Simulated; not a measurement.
## CsBiSe3 (model cell, started as cubic perovskite with Bi in the octahedra), mode at q = (0, 0, -0.5) of 55.9i cm⁻¹, pattern of space group no. 123: energy from the parent against largest atomic shift, fitted and tested on a withheld row

System: CsBiSe3 (model cell, started as cubic perovskite with Bi in the octahedra), mode at q = (0, 0, -0.5) of 55.9i cm⁻¹, pattern of space group no. 123, 2 Cs, 2 Bi and 6 Se in the cell. Cell as run: a = 5.646, b = 5.646, c = 11.292 Å, angles 90.0, 90.0, 90.0°, 10 atoms. From the study “CsBiSe3 (model cell, started as cubic perovskite with Bi in the octahedra): a soft mode frozen in”.

Method: DFT PBE, scalar-relativistic, plane waves, PAW; PAW set soft_1. Settings shared by all rows: cutoff 420 eV, Methfessel-Paxton occupations, smearing width 0.2 eV. Each path keeps the symmetry of its pattern, so a lower phase may lie along a pattern not tried. Spin-orbit coupling is left out, which can matter for the heavy elements here. The starting cell was built on a prototype and not taken from a measurement, so the phase need not exist.

The table, with one value held back:

```
largest atomic shift (Å)  energy from the parent (meV/atom)
                       0                               0.00
                    0.04                                  ?
                    0.08                              -1.26
                    0.14                              -3.88
                    0.22                              -8.95
                    0.32                             -14.88
                    0.45                             -14.05
                     0.6                               8.43
```

Q: Fit the rows given and predict the energy from the parent at largest atomic shift = 0.04 Å.

**Law.** Measured from the parent, where it is zero, the energy is expanded in even powers of the amplitude, as for a mode whose two signs are alike. In symbols, E = c2 u² + c4 u⁴ + c6 u⁶, with energy from the parent in meV/atom.

**Fit.** Least squares on 6 rows gives c2 = -229.037, c4 = 895.744 and c6 = -540.028.

```
largest atomic shift (Å)  computed      fit  computed − fit
                    0.08     -1.26   -1.429           0.169
                    0.14     -3.88   -4.149           0.269
                    0.22     -8.95   -9.048           0.098
                    0.32    -14.88  -14.641          -0.239
                    0.45    -14.05  -14.133           0.083
                     0.6      8.43    8.440          -0.010
```

The quadratic term is negative, so the parent is unstable along this mode; the fit's minimum lies at u = 0.384 Å, 16 meV/atom down.

**Prediction.** At largest atomic shift = 0.04 Å the law predicts -0.364 meV/atom. The computed value is -0.31 meV/atom, 0.054 above the prediction. The row lies between zero, where the law vanishes, and the first fitted row, so this is an interpolation. The miss is smaller than the rms residual of the fit, 0.171.

Wall times in the study that this comes from, which may hold more runs than are used here (PBE, CsBiSe3, cutoff 420 eV), all on 4 threads of Arm Neoverse V1, shared host:

| run | atoms | k-mesh | q-mesh | runs | wall time |
| --- | --- | --- | --- | --- | --- |
| SCF | 5 | 4×4×4 | – | 1 | 1.5 s |
| cell relaxation | 5 | 8×8×8 | – | 1 | 25 s |
| cell relaxation | 5 | 6×6×6 | – | 3 | 8.6 to 12 s each |
| DFPT phonons | 5 | 6×6×6 | – | 1 | 75 s |
| DFPT phonons | 5 | 6×6×6 | 2×2×2 | 1 | 6.1 min |
| SCF | 10 | 6×6×6 | – | 26 | 20 to 77 s each |
| cell relaxation | 10 | 6×6×6 | – | 3 | 9.5 to 13 min each |
| cell relaxation | 10 | 6×8×4 | – | 2 | 3.4 to 6.5 min each |
| DFPT phonons | 10 | 6×8×4 | – | 2 | 24 to 33 min each |
| cell relaxation | 10 | 4×4×8 | – | 1 | 2.6 min |
| DFPT phonons | 10 | 4×4×8 | – | 1 | 20 min |
| SCF | 10 | 6×6×4 | – | 10 | 7.2 to 25 s each |

[Logs are printed without paths, hosts, clocks, repeated set-up lines and the standing remarks that a program may print on its own settings, such as how far it seeks lower states.]

[Hosts, paths, dates, database ids (printed as entryN), source tags and the programs' standing remarks are cut or masked in the printed files.]
